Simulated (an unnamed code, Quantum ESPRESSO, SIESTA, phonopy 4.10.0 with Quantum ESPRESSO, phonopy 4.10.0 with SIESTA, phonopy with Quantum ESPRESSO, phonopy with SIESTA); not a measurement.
## Bi (P-3m1): converging finite-displacement phonons

Which setting is enough for the force constants of Bi (P-3m1)?

Calculated with Quantum ESPRESSO 7.5; DFT LDA, scalar-relativistic, plane waves, JTH PAW pseudopotentials (first level).

### Step 1. The starting structure

The cell holds 2 atoms: 2 Bi. Cell: a = 4.330 Å, b = 4.330 Å, c = 20.000 Å, α = 90.0°, β = 90.0°, γ = 120.0°. Vacuum lies along c.

### Step 2. A probe with smearing

A cheap run with smearing and empty bands tells whether the crystal has a gap, which sets the smearing width and the k meshes later on.

This step: DFT LDA, scalar-relativistic, plane waves, PAW; PAW set soft_1 (unnamed code).

input.yaml reads:

```yaml
crystal:
  lattice:
    - [4.33, 0.0, 0.0]
    - [-2.165, 3.74989, 0.0]
    - [0.0, 0.0, 20.0]
  atoms:
    - { symbol: Bi, position: [0.333333, 0.666667, 0.54325] }
    - { symbol: Bi, position: [0.666667, 0.333333, 0.45675] }
kpoints:
  mp_grid: { grid: [6, 6, 1] }
hamiltonian:
  xc: lda
  pseudopotentials: { kind: paw, paw: { folder: soft_1 }, xc_functional: pbe }
scf:
  occupations: { method: gaussian, width: 0.1 }
output:
  forces: true
  stress: true
  eigenvalues: true
```

Command:

```console
$ dft run input.yaml --threads 4 --pin off --max-ram 9216MiB --backend cpu --events-out ev --progress --plain --runs-dir out
```

Numbers of over 12 decimals in the logs are rounded to 6 here.

Log:

```text
Warning: the atoms were moved onto the symmetric positions of the space group found under crystal.symmetry.tolerance 1.0e-5 (fractional; no operation is sought that the atoms, as they stand in a round, miss by more than twice it, and no atom is moved by as much as it), and the run uses the moved positions. Before a round's move an operation carried an atom to 4.33e-6 Å from where it should land, the largest such dist [...]
Engine: dft, aarch64-unknown-linux-gnu
Pseudopotentials: kind: paw
Pseudopotential: Bi, paw, valence charge 15, recommended cutoff 420 eV (normal), soft_1/Bi.paw
Functional definition: SPW92
  exchange = slater_x
  correlation = pw_c
Crystal: 2 atoms, lattice volume = 324.740 Å³
Basis set: ecut = 420 eV, 6373 PW (Γ)
Bands: 19, of which v1, the nominal top of the filled ones, is band 15 counted from 1 (14 counted from 0)
Symmetry: 12 space group operations
[...]
E_ewald      = 3113.727239
  E_core_change = -0.009642  (= ΣΔE_core)
  E_smearing   = -0.000006  (= −TS)
  E_closure    = -0.000000  (closes the sum)
  Σ components = -24175.085035   (vs F -24175.085035, Δ=0.00e0)
--- Forces (eV/Å), atoms counted from 1 ---
  atom   1  Bi    -0.00000000    -0.00000000    -0.51119893
  atom   2  Bi     0.00000000     0.00000000     0.51119893
  max |Σ_I F_I| component: 2.22e-16 eV/Å
--- Stress (GPa, compression-positive) ---
       -0.620447       0.000000       0.000000
       -0.000000      -0.620447       0.000000
       -0.000000       0.000000      -0.436476
  P = ⅓ Tr σ = -0.5591 GPa (-5.591 kbar)
--- Band table (eV; the first three rows and the last of 7) ---
  k-point 0: bands = [... 11 lower, -9.9922, -2.2484, -1.4316, -1.4316, -0.9189, 1.1000, 1.1000, 2.5441]
  k-point 1: bands = [... 11 lower, -10.0979, -3.1450, -2.2056, -1.9238, -0.2181, 0.9809, 1.4761, 2.8711]
  k-point 2: bands = [... 11 lower, -10.5572, -4.3037, -2.6440, -2.5964, -0.5097, 1.2026, 1.7262, 3.4384]
  k-point 6: bands = [... 11 lower, -11.6922, -4.6216, -3.4310, -3.4310, -0.1258, 1.5447, 1.5447, 4.6397]
[key lines of the parts left out:]
SCF converged after 7 iterations
Free energy (F): -24175.085035 eV
Fermi energy:    -1.168901 eV
```

The job ended after 0.89 s (4 threads of Arm Neoverse V1, shared host; peak memory 0.46 GiB; 2.8 s of CPU time).

Numbers from this step:

- gap on the k-mesh: 0.5126 eV
- area per atom: 8.119 Å²

A gap of 0.51 eV opens on this mesh, so the crystal is taken as an insulator.

### Step 3. Relaxing the cell, Quantum ESPRESSO LDA

A level has its own equilibrium cell, which is sought here; levels that aren't relaxed below take the first one's cell. Plane waves with JTH PAW potentials: the basis doesn't move with the atoms and converges with the cutoff.

This step: DFT LDA, scalar-relativistic, plane waves, JTH PAW pseudopotentials (Quantum ESPRESSO 7.5).

relax.py reads:

```python
import os
import numpy as np
from ase.io import read, write
from ase.calculators.espresso import Espresso, EspressoProfile
from ase.constraints import FixSymmetry
from ase.optimize import BFGS
from ase.filters import FrechetCellFilter

def calculator(label):
    return Espresso(profile=EspressoProfile(command='mpirun -n 4 pw.x -nk 4', pseudo_dir=os.path.abspath('pseudo')), directory=label,
                    pseudopotentials={'Bi': 'Bi.upf'}, kpts=(9, 9, 1),
                    input_data=dict(ecutwfc=54.0, ecutrho=270.0, occupations='smearing', smearing='gaussian', degauss=0.002, conv_thr=1e-10,
                                    mixing_beta=0.7, electron_maxstep=200, tprnfor=True, tstress=True, disk_io='none'))

atoms = read('POSCAR')
atoms.set_constraint(FixSymmetry(atoms, symprec=1e-3))
atoms.calc = calculator('relax')
opt = BFGS(FrechetCellFilter(atoms, mask=[1, 1, 0, 0, 0, 1]), trajectory='relax.traj')
if not opt.run(fmax=0.002, steps=80):
    raise RuntimeError('relaxation not converged')
print('cell', atoms.cell.cellpar().round(4), 'volume per atom', round(atoms.get_volume() / len(atoms), 4))
```

POSCAR reads:

```
Bi
 1.0000000000000000
     4.3300000000000001    0.0000000000000000    0.0000000000000000
    -2.1650000000000000    3.7498900000000002    0.0000000000000000
     0.0000000000000000    0.0000000000000000   20.0000000000000000
 Bi 
   2
Direct
  0.3333330000000000  0.6666670000000000  0.5432500000000000
  0.6666670000000000  0.3333330000000000  0.4567500000000000
```

Command:

```console
$ python relax.py
```

Log:

```text
[banners, grids, parts of the stress and lines that vanish by symmetry left out]
[clock times left out]
Step          Energy          fmax
BFGS:    0   -24042.903993        0.775075
BFGS:    1   -24042.922710        0.621901
BFGS:    2   -24042.942655        0.267649
BFGS:    3   -24042.944540        0.189131
[...]
BFGS:    7   -24042.946457        0.003850
BFGS:    8   -24042.946497        0.000833
cell [  4.1796   4.1796  20.      90.      90.     120.    ] volume per atom 151.2844
```

Relaxation path:

| step | energy less that of the first step (eV) | largest force (eV/Å) | volume (Å³) |
| --- | --- | --- | --- |
| 1 | 0.0000 | 0.4833 | 324.74 |
| 2 | -0.0187 | 0.3132 | 321.16 |
| 3 | -0.0387 | 0.2676 | 309.25 |
| 4 | -0.0405 | 0.1891 | 309.49 |
| 5 | -0.0436 | 0.0210 | 307.42 |
| 6 | -0.0434 | 0.0358 | 304.41 |
| 7 | -0.0427 | 0.0163 | 302.83 |
| 8 | -0.0425 | 0.0039 | 302.50 |
| 9 | -0.0425 | 0.0003 | 302.57 |

| cell as run | before | after | change |
| --- | --- | --- | --- |
| a (Å) | 4.330 | 4.180 | -3.5 % |
| b (Å) | 4.330 | 4.180 | -3.5 % |

The relaxed structure:

```
Bi
1.0
     4.17957    0.00000    0.00000
    -2.08979    3.61962    0.00000
     0.00000    0.00000   20.00000
Bi
2
Direct
  0.33333 0.66667 0.54322
  0.66667 0.33333 0.45678
```

Numbers from this step:

- area per atom: 7.564 Å²

The cutoff is raised for this step, since the stress converges more slowly than the forces and a low one would shrink the cell.

### Step 4. Displaced cells, Quantum ESPRESSO LDA (own cell)

At the zone centre all cells move alike, so single atoms of the unit cell are moved, by 0.02 Å along the few directions that symmetry leaves unlike. A plane-wave run of another program serves as the yardstick of the series.

forces.py reads:

```python
import os
import numpy as np
from ase.io import read, write
from ase.calculators.espresso import Espresso, EspressoProfile
from glob import glob

def calculator(label):
    return Espresso(profile=EspressoProfile(command='mpirun -n 4 pw.x -nk 4', pseudo_dir=os.path.abspath('pseudo')), directory=label,
                    pseudopotentials={'Bi': 'Bi.upf'}, kpts=(9, 9, 1),
                    input_data=dict(ecutwfc=40.0, ecutrho=200.0, occupations='smearing', smearing='gaussian', degauss=0.002, conv_thr=1e-10,
                                    mixing_beta=0.7, electron_maxstep=200, tprnfor=True, tstress=False, disk_io='none'))

forces = []
for name in sorted(glob('POSCAR-*')):
    atoms = read(name, format='vasp')
    atoms.calc = calculator(name.replace('POSCAR', 'disp'))
    forces.append(atoms.get_forces())
    print(name, 'energy', round(atoms.get_potential_energy(), 6), 'eV  largest force', round(float(abs(forces[-1]).max()), 5), 'eV/A', flush=True)
np.save('forces.npy', np.array(forces))
```

POSCAR reads:

```
Bi
 1.0000000000000000
     4.1795713946128075    0.0000000000000000    0.0000000000000000
    -2.0897856973064037    3.6196150046654458    0.0000000000000000
     0.0000000000000000    0.0000000000000000   20.0000000000000000
 Bi 
   2
Direct
  0.3333333333333334  0.6666666666666666  0.5432156000000000
  0.6666666666666666  0.3333333333333334  0.4567844000000000
```

displace.py reads:

```python
import phonopy
from phonopy.interface.calculator import read_crystal_structure, write_supercells_with_displacements

cell, info = read_crystal_structure('POSCAR', interface_mode='vasp')
ph = phonopy.Phonopy(cell, supercell_matrix=[1, 1, 1], primitive_matrix='P')
ph.generate_displacements(distance=0.02, is_diagonal=False)
write_supercells_with_displacements('vasp', ph.supercell, ph.supercells_with_displacements)
ph.save('phonopy_disp.yaml')
print(len(ph.supercells_with_displacements), 'displaced supercells of', len(ph.supercell), 'atoms')
```

Command:

```console
$ python displace.py
$ python forces.py
```

Log:

```text
POSCAR-001 energy -24042.894707 eV  largest force 0.10945 eV/A
POSCAR-002 energy -24042.894119 eV  largest force 0.16834 eV/A
POSCAR-003 energy -24042.894063 eV  largest force 0.17379 eV/A
```

The largest force components lie between 0.11 and 0.17 eV/Å. The forces are taken at 40 Ry, well under the cutoff of the relaxation, so they carry a larger basis error.

### Step 5. Force constants by phonopy, Quantum ESPRESSO LDA (own cell)

Forces over shifts give the constants, symmetry fills in the rest, and the drift of the forces is removed so that the acoustic modes vanish at Γ.

phonons.py reads:

```python
import numpy as np
import phonopy

ph = phonopy.load('phonopy_disp.yaml', produce_fc=False, is_nac=False)
f = np.load('forces.npy')
ph.forces = f - f.mean(axis=1, keepdims=True)
ph.produce_force_constants()
ph.symmetrize_force_constants()
ph.run_qpoints([[0, 0, 0]])
print('THz', np.round(ph.qpoints.frequencies[0], 3))
ph.set_irreps([0, 0, 0], degeneracy_tolerance=0.05)
ph.show_irreps()
```

Command:

```console
$ python phonons.py
```

Log:

```text
THz [-0.    -0.     0.     3.578  3.578  4.473]

-------------------------------
  Irreducible representations
-------------------------------
q-point: [0. 0. 0.]
Point group: -3m
Point group at q-point: -3m

Original rotation matrices:

     1         2         3         4         5         6
 --------  --------  --------  --------  --------  --------
  1  0  0  -1  0  0   0 -1  0   0  1  0  -1  1  0   1 -1  0
  0  1  0   0 -1  0   1 -1  0  -1  1  0  -1  0  0   1  0  0
  0  0  1   0  0 -1   0  0  1   0  0 -1   0  0  1   0  0 -1

     7         8         9        10        11        12
 --------  --------  --------  --------  --------  --------
  0  1  0   0 -1  0   1 -1  0  -1  1  0  -1  0  0   1  0  0
  1  0  0  -1  0  0   0 -1  0   0  1  0  -1  1  0   1 -1  0
  0  0 -1   0  0  1   0  0 -1   0  0  1   0  0 -1   0  0  1

Transformation matrix:

 1.000  0.000  0.000
 0.000  1.000  0.000
 0.000  0.000  1.000

Rotation matrices after transformation matrix:

     E         i        C3        S6        C3        S6
 --------  --------  --------  --------  --------  --------
  1  0  0  -1  0  0   0 -1  0   0  1  0  -1  1  0   1 -1  0
  0  1  0   0 -1  0   1 -1  0  -1  1  0  -1  0  0   1  0  0
  0  0  1   0  0 -1   0  0  1   0  0 -1   0  0  1   0  0 -1

    C2'       sgd       C2'       sgd       C2'       sgd
 --------  --------  --------  --------  --------  --------
  0  1  0   0 -1  0   1 -1  0  -1  1  0  -1  0  0   1  0  0
  1  0  0  -1  0  0   0 -1  0   0  1  0  -1  1  0   1 -1  0
  0  0 -1   0  0  1   0  0 -1   0  0  1   0  0 -1   0  0  1

Character table:

  1 (  -0.000): Not found. Try adjusting tolerance value in IRREPS.
    ( 3,   0.0) ( 3, 180.0) ( 0,   0.0) ( 0,   0.0) ( 0,   0.0) ( 0,   0.0)
    ( 1, 180.0) ( 1,   0.0) ( 1, 180.0) ( 1,   0.0) ( 1, 180.0) ( 1,   0.0)

  4 (   3.578): Eg
    ( 2,   0.0) ( 2,   0.0) ( 1, 180.0) ( 1, 180.0) ( 1, 180.0) ( 1, 180.0)
    ( 0,   0.0) ( 0,   0.0) ( 0,   0.0) ( 0,   0.0) ( 0,   0.0) ( 0,   0.0)

  6 (   4.473): A1g
    ( 1,   0.0) ( 1,   0.0) ( 1,   0.0) ( 1,   0.0) ( 1,   0.0) ( 1,   0.0)
    ( 1,   0.0) ( 1,   0.0) ( 1,   0.0) ( 1,   0.0) ( 1,   0.0) ( 1,   0.0)
```

Numbers from this step:

- highest optical zone-centre mode (no LO-TO term): 149.2 cm⁻¹
- lowest optical zone-centre mode: 119.3 cm⁻¹

No LO-TO term; unit eigenvectors of the mass-weighted matrix. Modes at Γ:

| mode | frequency (cm⁻¹) |
| --- | --- |
| 1 | 0.0 |
| 2 | 0.0 |
| 3 | 0.0 |
| 4 | 119.3 |
| 5 | 119.3 |
| 6 | 149.2 |

Displacements in mode 5 (119.3 cm⁻¹), the largest set to 1:
```
Bi1  0.00  1.00  0.00
Bi2  0.00 -1.00  0.00
```

Displacements in mode 6 (149.2 cm⁻¹), the largest set to 1:
```
Bi1  0.00  0.00  1.00
Bi2  0.00  0.00 -1.00
```

The lowest optical mode at Γ lies at 119 cm⁻¹.

### Step 6. Displaced cells, shift 0.02 Å

A small shift can drown in the noise of the forces and a large one picks up anharmonic terms, so the shift is scanned. Strictly confined atomic orbitals (DZ) keep the basis small; forces then carry an error of the basis and a ripple from the real-space grid.

This step: DFT LDA, numerical atomic orbitals (DZ), PseudoDojo norm-conserving pseudopotentials converted to PSML (SIESTA 5.4.2).

forces.py reads:

```python
import os
import numpy as np
from ase.io import read, write
from ase.units import Rydberg
from ase.calculators.siesta import Siesta
from ase.calculators.siesta.parameters import Species
from glob import glob

def calculator(label):
    return Siesta(label='siesta', directory=label, command='mpirun -n 4 siesta < PREFIX.fdf > PREFIX.out', xc='PW92', basis_set='DZ',
                  energy_shift=0.002 * Rydberg, mesh_cutoff=800 * Rydberg, spin='non-polarized', pseudo_path=os.path.abspath('pseudo'), symlink_pseudos=True,
                  species=[Species(symbol=e, basis_set='DZ', pseudopotential=e + '.psml') for e in ['Bi']],
                  fdf_arguments={'kgrid.MonkhorstPack': ['9 0 0 0.0', '0 9 0 0.0', '0 0 1 0.0'], 'SCF.DM.Tolerance': 1e-6, 'MaxSCFIterations': 200, 'SCF.MustConverge': True,
                                 'ElectronicTemperature': '0.01 eV', 'SCF.Mixer.Weight': 0.2, 'SCF.Mixer.History': 8, 'Diag.ParallelOverK': True,
                                 'Grid.CellSampling': ['0.5 0.5 0.0', '0.5 0.0 0.5', '0.0 0.5 0.5']})

forces = []
for name in sorted(glob('POSCAR-*')):
    atoms = read(name, format='vasp')
    atoms.calc = calculator(name.replace('POSCAR', 'disp'))
    forces.append(atoms.get_forces())
    print(name, 'energy', round(atoms.get_potential_energy(), 6), 'eV  largest force', round(float(abs(forces[-1]).max()), 5), 'eV/A', flush=True)
np.save('forces.npy', np.array(forces))
```

POSCAR is that of step 4.

displace.py is that of step 4.

Command:

```console
$ python displace.py
$ python forces.py
```

Log:

```text
POSCAR-001 energy -4456.533414 eV  largest force 0.68366 eV/A
POSCAR-002 energy -4456.546526 eV  largest force 0.50653 eV/A
POSCAR-003 energy -4456.519263 eV  largest force 0.85957 eV/A
```

The largest force components lie between 0.51 and 0.86 eV/Å.

### Step 7. From forces to phonons, shift 0.02 Å

phonons.py is that of step 5.

Command:

```console
$ python phonons.py
```

Log:

```text
THz [-0.    -0.     0.     3.817  3.817  4.543]

-------------------------------
  Irreducible representations
-------------------------------
q-point: [0. 0. 0.]
Point group: -3m
Point group at q-point: -3m

Original rotation matrices:

     1         2         3         4         5         6
 --------  --------  --------  --------  --------  --------
  1  0  0  -1  0  0   0 -1  0   0  1  0  -1  1  0   1 -1  0
  0  1  0   0 -1  0   1 -1  0  -1  1  0  -1  0  0   1  0  0
  0  0  1   0  0 -1   0  0  1   0  0 -1   0  0  1   0  0 -1

     7         8         9        10        11        12
 --------  --------  --------  --------  --------  --------
[...]
Transformation matrix:

 1.000  0.000  0.000
 0.000  1.000  0.000
 0.000  0.000  1.000

Rotation matrices after transformation matrix:

     E         i        C3        S6        C3        S6
 --------  --------  --------  --------  --------  --------
[...]
C2'       sgd       C2'       sgd       C2'       sgd
 --------  --------  --------  --------  --------  --------
[...]
1  0  0  -1  0  0   0 -1  0   0  1  0  -1  1  0   1 -1  0
  0  0 -1   0  0  1   0  0 -1   0  0  1   0  0 -1   0  0  1

Character table:

  1 (  -0.000): Not found. Try adjusting tolerance value in IRREPS.
    ( 3,   0.0) ( 3, 180.0) ( 0,   0.0) ( 0,   0.0) ( 0,   0.0) ( 0,   0.0)
    ( 1, 180.0) ( 1,   0.0) ( 1, 180.0) ( 1,   0.0) ( 1, 180.0) ( 1,   0.0)

  4 (   3.817): Eg
    ( 2,   0.0) ( 2,   0.0) ( 1, 180.0) ( 1, 180.0) ( 1, 180.0) ( 1, 180.0)
    ( 0,   0.0) ( 0,   0.0) ( 0,   0.0) ( 0,   0.0) ( 0,   0.0) ( 0,   0.0)

  6 (   4.543): A1g
    ( 1,   0.0) ( 1,   0.0) ( 1,   0.0) ( 1,   0.0) ( 1,   0.0) ( 1,   0.0)
    ( 1,   0.0) ( 1,   0.0) ( 1,   0.0) ( 1,   0.0) ( 1,   0.0) ( 1,   0.0)
```

The highest optical mode goes from 149.2 cm⁻¹ in the first run to 151.6 cm⁻¹ in the same cell.

### Step 8. The two compared: Quantum ESPRESSO LDA JTH PAW 40 (own cell) and SIESTA LDA DZ, shift 0.02 A

Modes are matched by rank at each shared wavevector, so modes of unlike symmetry can be paired where their order differs.

Numbers from this step:

```yaml
root_mean_square_difference: 6.66 cm⁻¹
largest_difference: 7.98 cm⁻¹
```

Mode numbers are those of the first run; the acoustic modes at Γ are left out. Frequencies side by side, by row:

| q (reciprocal lattice) | mode | Quantum ESPRESSO LDA JTH PAW 40 (own cell) (cm⁻¹) | SIESTA LDA DZ, shift 0.02 A (cm⁻¹) |
| --- | --- | --- | --- |
| 0 0 0 | 4 | 119.3 | 127.3 |
| 0 0 0 | 5 | 119.3 | 127.3 |
| 0 0 0 | 6 | 149.2 | 151.6 |

The largest difference on the solved modes is 8.0 cm⁻¹, 5.3 % of the first level's highest frequency, between 119 and 127 cm⁻¹ as paired by rank.

### Step 9. Forces on displaced atoms, shift 0.001 Å

forces.py is that of step 6.

POSCAR is that of step 6.

displace.py, as its differences from that of step 6:

```diff
@@ -5,3 +5,3 @@
 ph = phonopy.Phonopy(cell, supercell_matrix=[1, 1, 1], primitive_matrix='P')
-ph.generate_displacements(distance=0.02, is_diagonal=False)
+ph.generate_displacements(distance=0.001, is_diagonal=False)
 write_supercells_with_displacements('vasp', ph.supercell, ph.supercells_with_displacements)
```

Command:

```console
$ python displace.py
$ python forces.py
```

Log:

```text
POSCAR-001 energy -4456.534656 eV  largest force 0.681 eV/A
POSCAR-002 energy -4456.535336 eV  largest force 0.67218 eV/A
POSCAR-003 energy -4456.533974 eV  largest force 0.68983 eV/A
```

The largest force component is 0.69 eV/Å.

### Step 10. Force constants by phonopy, shift 0.001 Å

phonons.py is that of step 7.

Command:

```console
$ python phonons.py
```

Log:

```text
THz [-0.    -0.     0.     3.806  3.806  4.543]

-------------------------------
  Irreducible representations
-------------------------------
q-point: [0. 0. 0.]
Point group: -3m
Point group at q-point: -3m

Original rotation matrices:

     1         2         3         4         5         6
 --------  --------  --------  --------  --------  --------
  1  0  0  -1  0  0   0 -1  0   0  1  0  -1  1  0   1 -1  0
  0  1  0   0 -1  0   1 -1  0  -1  1  0  -1  0  0   1  0  0
  0  0  1   0  0 -1   0  0  1   0  0 -1   0  0  1   0  0 -1

     7         8         9        10        11        12
 --------  --------  --------  --------  --------  --------
[...]
Transformation matrix:

 1.000  0.000  0.000
 0.000  1.000  0.000
 0.000  0.000  1.000

Rotation matrices after transformation matrix:

     E         i        C3        S6        C3        S6
 --------  --------  --------  --------  --------  --------
[...]
C2'       sgd       C2'       sgd       C2'       sgd
 --------  --------  --------  --------  --------  --------
[...]
1  0  0  -1  0  0   0 -1  0   0  1  0  -1  1  0   1 -1  0
  0  0 -1   0  0  1   0  0 -1   0  0  1   0  0 -1   0  0  1

Character table:

  1 (  -0.000): Not found. Try adjusting tolerance value in IRREPS.
    ( 3,   0.0) ( 3, 180.0) ( 0,   0.0) ( 0,   0.0) ( 0,   0.0) ( 0,   0.0)
    ( 1, 180.0) ( 1,   0.0) ( 1, 180.0) ( 1,   0.0) ( 1, 180.0) ( 1,   0.0)

  4 (   3.806): Eg
    ( 2,   0.0) ( 2,   0.0) ( 1, 180.0) ( 1, 180.0) ( 1, 180.0) ( 1, 180.0)
    ( 0,   0.0) ( 0,   0.0) ( 0,   0.0) ( 0,   0.0) ( 0,   0.0) ( 0,   0.0)

  6 (   4.543): A1g
    ( 1,   0.0) ( 1,   0.0) ( 1,   0.0) ( 1,   0.0) ( 1,   0.0) ( 1,   0.0)
    ( 1,   0.0) ( 1,   0.0) ( 1,   0.0) ( 1,   0.0) ( 1,   0.0) ( 1,   0.0)
```

The highest optical mode goes from 149.2 cm⁻¹ in the first run to 151.6 cm⁻¹ in the same cell.

### Step 11. The two compared: Quantum ESPRESSO LDA JTH PAW 40 (own cell) and SIESTA LDA DZ, shift 0.001 A

Modes are paired by rank here, not by symmetry.

Worked out from the results:

* root-mean-square difference: 6.36 cm⁻¹
* largest difference: 7.61 cm⁻¹

Mode numbers are those of the first run; the acoustic modes at Γ are left out. Frequencies side by side, by row:

| q (reciprocal lattice) | mode | Quantum ESPRESSO LDA JTH PAW 40 (own cell) (cm⁻¹) | SIESTA LDA DZ, shift 0.001 A (cm⁻¹) |
| --- | --- | --- | --- |
| 0 0 0 | 4 | 119.3 | 127 |
| 0 0 0 | 5 | 119.3 | 127 |
| 0 0 0 | 6 | 149.2 | 151.6 |

The largest difference on the solved modes is 7.6 cm⁻¹, 5.1 % of the first level's highest frequency, between 119 and 127 cm⁻¹ as paired by rank.

(Continued in part 2 of 2.)

[Host names and launcher messages were left out of these logs when they were recorded.]

[Logs are printed without paths, hosts, clocks, repeated set-up lines and the standing remarks that a program may print on its own settings, such as how far it seeks lower states.]

[Hosts, paths, dates, database ids (printed as entryN), source tags and the programs' standing remarks are cut or masked in the printed files.]
